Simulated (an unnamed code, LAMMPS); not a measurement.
# A ladder of settings on Ca2+ triflate in trimethyl phosphate and a fluorinated ether (TTE) and ethyl methyl carbonate at 300 K (133 atoms), part 2 of 4

Aim: see how far forces, energy, pressure and gap of Ca2+ triflate in trimethyl phosphate and a fluorinated ether (TTE) and ethyl methyl carbonate at 300 K (133 atoms) move when the settings change, and what each change costs. A setting counts as converged where the r.m.s. difference of forces stays under 1 % of the r.m.s. force.

unnamed code; Kohn-Sham DFT, PBE+D3(BJ), PAW (set soft_2), plane waves.

The cell: 26 F, 25 C, 33 O, 38 H, 2 P, 6 S and 3 Ca. The network of contacts between molecules at the start is that of the classical potential that made the cell. The density was typed from a rule of thumb and may lie off the real one at this temperature. The Brillouin zone is sampled at Γ only, in a cell whose shortest periodic width is 12 Å.

So far. Step 4 (Accuracy high): Forces differ from the reference by 0.005 meV/Å r.m.s., 5.0e-4 % of their size, well within a tolerance of 1 %.

## 5. Charge -1 (smearing 0.025 eV, spin polarised)

One electron is added with the atoms held, which probes the frontier levels; spin is allowed. Besides, the occupations change to fermi-dirac smearing of 0.025 eV.

input.yaml

```yaml
crystal:
  lattice:
    - [12.1609, 0.0, 0.0]
    - [0.0, 12.1609, 0.0]
    - [0.0, 0.0, 12.1609]
  atoms:
    [... the 133 atom lines of step 3 ...]
total_charge: -1
kpoints:
  mp_grid: { grid: [1, 1, 1] }
hamiltonian:
  xc: pbe
  dispersion: d3bj
scf:
  occupations: { method: fermi_dirac, width: 0.025 }
  lower_state_search: "off"
output:
  forces: true
  stress: true
  populations: true
  dos:
    method: { smearing: { sigma: 0.15 } }
    de: 0.1
    projected: { site_lists: { C: [C], Ca: [Ca], F: [F], H: [H], O: [O] } }
  eigenvalues: true
  write_density: true
  write_potential: true
  volumetric_format: npy
magnetization:
  spin_polarized: true
```

The run is started by

```sh
> dft run input.yaml --threads 4 --pin off --max-ram 8192MiB --backend cpu --events-out ev --progress --plain --runs-dir out
```

Numbers of over 12 decimals in the logs are rounded to 6 here.

Log:

```text
[...]
Crystal: 133 atoms, lattice volume = 1798.445 Å³
Basis set: ecut = 420 eV, 35033 PW (Γ), exchange–correlation on 180×180×180 points (8 copies of the dense FFT grid, shifted against one another)
Bands: 431, of which v1, the nominal top of the filled ones, is band 298 counted from 1 (297 counted from 0)
Symmetry: 1 space group operations
[...]
k-points: 1
[...]
SCF iter   1: F=—  HF=-59133.639797 eV  |F-HF|=—  |Δ(HF+E_count)|=         —  Δρ=1.30e-1 (↑1.30e-1 ↓1.30e-1)  dr2=3.12e3  dr2_m=0.00e0  M=0.000 μB ∫|m|=0.000 μB  β_m=0.30  ethr=3.10e-3  ⟨swp⟩=12.0  Hψ=3128  notcnv=0  defer=78
[...]
SCF iter   2: F=—  HF=-59046.857389 eV  |F-HF|=—  |Δ(HF+E_count)|=    8.68e1  Δρ=5.04e-2 (↑5.04e-2 ↓5.04e-2)  dr2=1.73e2  dr2_m=0.00e0  M=0.000 μB ∫|m|=0.000 μB  β_m=0.29  ethr=3.10e-3  ⟨swp⟩=4.0  Hψ=1078  notcnv=0  defer=112
[...]
spin=Collinear: Resta preconditioning applied to the charge; magnetization (m = ρ↑ − ρ↓) channel mixes plain (no charge-response kernel on spin).
SCF iter   3: F=—  HF=-59004.770753 eV  |F-HF|=—  |Δ(HF+E_count)|=    4.21e1  Δρ=2.93e-2 (↑2.93e-2 ↓2.93e-2)  dr2=5.88e1  dr2_m=0.00e0  M=0.000 μB ∫|m|=0.000 μB  β_m=0.47  ethr=3.10e-3  ⟨swp⟩=3.0  Hψ=805  notcnv=0  defer=124
SCF iter   4: F=—  HF=-58983.568883 eV  |F-HF|=—  |Δ(HF+E_count)|=    2.12e1  Δρ=1.17e-2 (↑1.17e-2 ↓1.17e-2)  dr2=1.34e1  dr2_m=0.00e0  M=0.000 μB ∫|m|=0.000 μB  β_m=0.49  ethr=3.10e-3  ⟨swp⟩=5.0  Hψ=811  notcnv=0  defer=126
[...]
SCF iter  19: F=-58979.602502 eV  HF=-58979.602502 eV  |F-HF|=3.94e-8  |Δ(HF+E_count)|=   8.96e-8  Δρ=1.07e-6 (↑1.07e-6 ↓5.25e-7)  dr2=7.54e-8  dr2_m=3.46e-9  M=0.464 μB ∫|m|=0.509 μB  β_m=0.56  ethr=1.68e-11  ⟨swp⟩=37.0  Hψ=10722  notcnv=0
SCF iter  20: F=-58979.602502 eV  HF=-58979.602502 eV  |F-HF|=3.46e-9  |Δ(HF+E_count)|=   8.92e-9  Δρ=2.38e-7 (↑2.38e-7 ↓2.36e-7)  dr2=6.32e-9  dr2_m=4.26e-11  M=0.464 μB ∫|m|=0.509 μB  ethr=1.27e-11  ⟨swp⟩=7.0  Hψ=4617  notcnv=0
SCF 1 converged in 20 iterations: F = -58979.602502 eV  dr2 = 6.32e-9
[...]
SCF converged after 20 iterations
Magnetization: 0.4642 μB (297.7321 up, 297.2679 down)
Absolute magnetization: 0.5113 μB (∫|ρ↑−ρ↓|, with the PAW one-centre terms)
[...]
Per-site moments (μB) at R_I (Å): [(5.8274920533144575e-5, 0.581165), (5.6594470433889815e-5, 0.433213), (-3.595192910743531e-5, 0.561525), (-0.000108256, 0.562492), (6.368675823759744e-5, 0.562492), [...]
Free energy (F): -58979.602502 eV
[...]
Internal energy: -58979.570203 eV  (E = F + TS)
E sigma→0 (E₀):  -58979.586353 eV
Entropy (-TS):   -0.032299 eV (-0.243 meV/atom)
Fermi energy:    4.906557 eV
[...]
Σ components = -58979.602502   (vs F -58979.602502, Δ=0.00e0)
--- Forces (eV/Å), atoms counted from 1 ---
  atom   1  F     -0.09078007    -0.44678940    -1.21339720
  atom   2  C      1.37870554     1.97969211     0.92595825
  atom   3  F      0.35597680    -0.08194644    -0.12839616
  atom   4  C      2.04118118     1.09266378    -0.55749411
[...]
atom 133  Ca     0.14165721     0.41307275     0.29746142
  max |Σ_I F_I| component: 3.31e-5 eV/Å
--- Stress (GPa, compression-positive) ---
        1.328873       0.182782       0.139994
        0.182782       0.647263      -0.579974
        0.139994      -0.579974       1.167291
  P = ⅓ Tr σ = 1.0478 GPa (10.478 kbar)
--- Band table (eV) ---
[...]
--- Löwdin populations: 133 sites ---
  site symbol       q [e]    m [muB]
     0      F      7.2617     0.0001
     1      C      3.5450     0.0001
     2      F      7.2287    -0.0001
[...]
132     Ca      8.2741    -0.0007
  spilling = 0.014681 (of n_electrons = 595.000000)
```

Elapsed: 2.2 min, on 4 threads of Arm Neoverse V1, shared host; peak memory 4.2 GiB; 8.6 min of CPU time.

The program notes that spin was on with no starting moments.

Keys that differ from the reference: magnetization.spin_polarized = true, scf.lower_state_search = "off", scf.occupations.method = "fermi_dirac", scf.occupations.width = 0.025 and total_charge = -1.

Forces differ from the reference by 133 meV/Å r.m.s., 14 % of their size. It took 2.2 min and 20 cycles; the reference's time can't be set against it, since the two runs asked for unlike analyses. The charged cell sits on a uniform background, and 2 levels, counted over both spins, are partly filled, with a moment of 0.46 μB; smearing, self-interaction or a start without moments can each leave the charge so.

Numbers from this run:

```
free energy                             : -58979.6025 eV
free energy per atom                    : -443.4557 eV/atom
SCF cycles                              : 20
pressure                                : 1.048 GPa
r.m.s. force component                  : 0.9643 eV/Å
longest force                           : 3.62 eV/Å
Fermi energy                            : 4.907 eV
levels partly filled by over 2 per cent : 2
total moment                            : 0.4642 μB
absolute moment                         : 0.5113 μB
spilling of the projection              : 0.01468
```

Length of the force by element and coordination:

```
element  coordination  atoms  mean length of the force (eV/Å)  spread  least   most
      C           all     25                             2.08   0.761  0.643   3.59
      C             3      2                            0.964   0.320  0.643   1.28
      C             4     23                             2.18   0.708   1.13   3.59
     Ca           all      3                            0.755   0.160  0.528  0.878
      F           all     26                             1.10   0.416  0.371   2.11
      F             1     25                             1.12   0.419  0.371   2.11
      F             2      1                            0.768       0  0.768  0.768
      H           all     38                             1.07   0.608  0.326   3.05
      O           all     33                             1.54   0.783  0.244   3.42
      O             1      5                             1.37   0.521  0.491   2.01
      O             2     28                             1.58   0.817  0.244   3.42
      P           all      2                             1.26   0.142   1.12   1.40
      S           all      6                             2.78   0.772   1.37   3.62
```

Löwdin charges by element and coordination (they lack the spilled electrons, 0.066 e an atom on average):

```
element  coordination  atoms  mean charge (e)  spread   least    most
      C           all     25            0.178   0.442  -0.483   0.744
      C             3      2            0.675  0.0275   0.647   0.703
      C             4     23            0.135   0.435  -0.483   0.744
     Ca           all      3             1.71  0.0156    1.69    1.73
      F           all     26           -0.225  0.0206  -0.272  -0.190
      F             1     25           -0.223  0.0187  -0.262  -0.190
      F             2      1           -0.272       0  -0.272  -0.272
      H           all     38            0.201  0.0219   0.166   0.242
      O           all     33           -0.661   0.204  -0.868  -0.264
      O             1      5           -0.692   0.128  -0.767  -0.436
      O             2     28           -0.655   0.214  -0.868  -0.264
      P           all      2             2.13  0.0215    2.10    2.15
      S           all      6             2.32   0.022    2.29    2.36
```

Magnetic moments by element and coordination:

```
element  coordination  atoms  mean moment (μB)  spread    least     most
      C           all     25             0.003  0.0126  -1.0e-4   0.0647
      C             3      2            0.0324  0.0323   1.0e-4   0.0647
      C             4     23            4.0e-4  5.0e-4  -1.0e-4   0.0025
     Ca           all      3            0.0042  0.0057   1.0e-4   0.0122
      F           all     26            1.0e-4  1.0e-4  -1.0e-4   5.0e-4
      F             1     25            1.0e-4  1.0e-4  -1.0e-4   5.0e-4
      F             2      1           -1.0e-4       0  -1.0e-4  -1.0e-4
      H           all     38            1.0e-4  1.0e-4  -1.0e-4   3.0e-4
      O           all     33            0.0011  0.0031  -2.0e-4   0.0148
      O             1      5            1.0e-4  1.0e-4        0   4.0e-4
      O             2     28            0.0013  0.0033  -2.0e-4   0.0148
      P           all      2            6.0e-4  1.0e-4   5.0e-4   7.0e-4
      S           all      6            2.0e-4  2.0e-4        0   6.0e-4
```

States in the cell by windows of 1 eV, zero at the Fermi level; the larger projections on atomic orbitals stand beside the total:

```
from (eV)  to (eV)  total up  total down   O p   F p  C p  H s
      -14      -13      20.8        20.8   3.4  21.2  9.0  1.4
      -13      -12      14.5        14.4   8.4   6.1  6.2  1.9
      -12      -11      14.3        13.9  13.9   2.1  4.6  1.5
      -11      -10      31.7        32.1  16.8  27.2  9.2  3.8
      -10       -9      28.9        29.0   9.9  33.9  8.3  3.4
       -9       -8      27.3        27.1  15.7  28.6  5.4  2.8
       -8       -7      26.7        26.9  33.0   4.7  7.4  4.6
       -7       -6      23.8        23.7  35.2   2.7  4.0  3.4
       -6       -5       8.4         8.6  15.4   0.1  0.6  0.7
       -5       -1       0.0         0.0   0.0   0.0  0.0  0.0
       -1        0       0.9         0.6   0.2   0.1  0.4  0.2
        0        1      18.1        18.4   3.8   2.5  8.9  2.0
        1        2      23.7        23.7   3.4   2.6  8.2  3.4
        2        3      21.0        21.1   2.9   1.3  5.9  4.7
        3        4      23.7        23.7   3.5   1.4  7.6  5.7
        4        5      25.9        25.9   3.4   2.3  8.6  5.3
```

Between -26 and -14 eV lie 123 more states.

The stored curve holds about 517 of the 595 electrons; the rest, give or take the few that broadening carries across the Fermi level, lie in deeper levels below its range.

Not all projections were asked for or kept, so they needn't add up to the total.

The levels nearest the highest filled one (over half full), pooled over k-points and spins:

```
level less the highest filled one (eV)  occupation
                                 -5.44           1
                                 -5.39           1
                                 -5.37           1
                                 -5.19           1
                                 -5.19           1
                                     0       0.717
                                0.0492       0.262
                                 0.131       0.013
                                 0.150       0.006
                                 0.180       0.002
                                 0.291           0
                                 0.294           0
```

Spin density in the bc plane at fractional x = 0.406, with atoms of C and O and H and P and F within 0.2 Å of it.

Ten even steps from '0' (-0.33 × 1e-3 e/Å³) to '9' (4.39 × 1e-3 e/Å³), each cell a mean:
```
0001122100000000000000010000000000
0000111000000000000000000000000000
0003720111000011111000000000000000
0001420111100111111000011100000000
1100000111111111100000111100000011
1111011111111000000000011114300011
1111111111110000110000001113300111
1000001111100002661000012210000111
0000001111100001441000011111111111
0000000111000000000000111110011110
0000000000000000000111111000000000
0000000000000000001111111001100000
0000000000000000000011110001100000
0000000000000000000001110000000000
0000000000000000011000000000000000
0000000000000000111000000000000000
0000000000000000000000000000000000
0000000000000000000000000000000000
0000000000000011110000000000000000
0011111111111111110000000000000000
0011100011111111000000000000000000
0000010000111110000000000000000000
0000039500011000000000000110000000
0000012100000000000000121010000000
```
Columns run along b (12.2 Å), rows up along c (12.2 Å). Atoms in or near the plane, at fractional coordinates: C at (0.52, 0.67), O at (0.82, 0.76), H at (0.74, 0.48), P at (0.21, 0.93), O at (0.20, 0.06), H at (0.46, 0.94), H at (0.47, 0.30), F at (0.77, 0.16).

Electrostatic potential energy in the bc plane at fractional x = 0.406, with atoms of C and O and H and P and F within 0.2 Å of it. With pseudopotentials it is smooth inside the atoms' cores, unlike the true potential.

Values in eV, 13 rows by 16 columns, each cell a mean:
```
  6   4 -18 -40 -22   1  -1 -14   4   5  -7  -6   1  -1   5   6
  5 -21 -29 -24  -9   4   4   2   5   6   6   5   6   6   6   5
  3  -2  -1   4   5   6   6   5   5   5   2  -4  -8 -18   2   2
  2   5   6   6   6   6   5  -2 -18  -7 -15 -36 -23 -23   2   2
  5   5   6   6   6   6   5  -6 -31  -8  -3  -7  -1   4   5   4
  6   4   5   4   4   5   5   2 -10   4   5   4   2   2   2   6
  6   5   4  -8 -16   2   5   5   5   5   5  -8  -7   4   5   6
  6   6   5   0  -3   3   5   5   4   1   3   3   3   5   6   6
  6   6   6   5   5   5   5  -6  -1   2   4   5   6   6   6   6
  6   5   6   6   6   6   5  -5   2   5   6   6   6   6   6   6
  5   3   4   5   6   6   5   5   6   6   6  -3 -30  -2   6   6
  6   4  -7 -18   4   5   2   4   6   6   5  -4 -32  -6   5   6
  6   5 -11 -29  -1   3  -1   3   5   5 -19 -25 -33 -16   3   6
```
Columns run along b (12.2 Å; values clipped at the 3rd and 97th percentile), rows up along c (12.2 Å). Atoms in or near the plane, at fractional coordinates: C at (0.52, 0.67), O at (0.82, 0.76), H at (0.74, 0.48), P at (0.21, 0.93), O at (0.20, 0.06), H at (0.46, 0.94), H at (0.47, 0.30), F at (0.77, 0.16).

(Part 2 of 4 ends here.)

[Logs are printed without paths, hosts, clocks, repeated set-up lines and the standing remarks that a program may print on its own settings, such as how far it seeks lower states.]

[Hosts, paths, dates, database ids (printed as entryN), source tags and the programs' standing remarks are cut or masked in the printed files.]
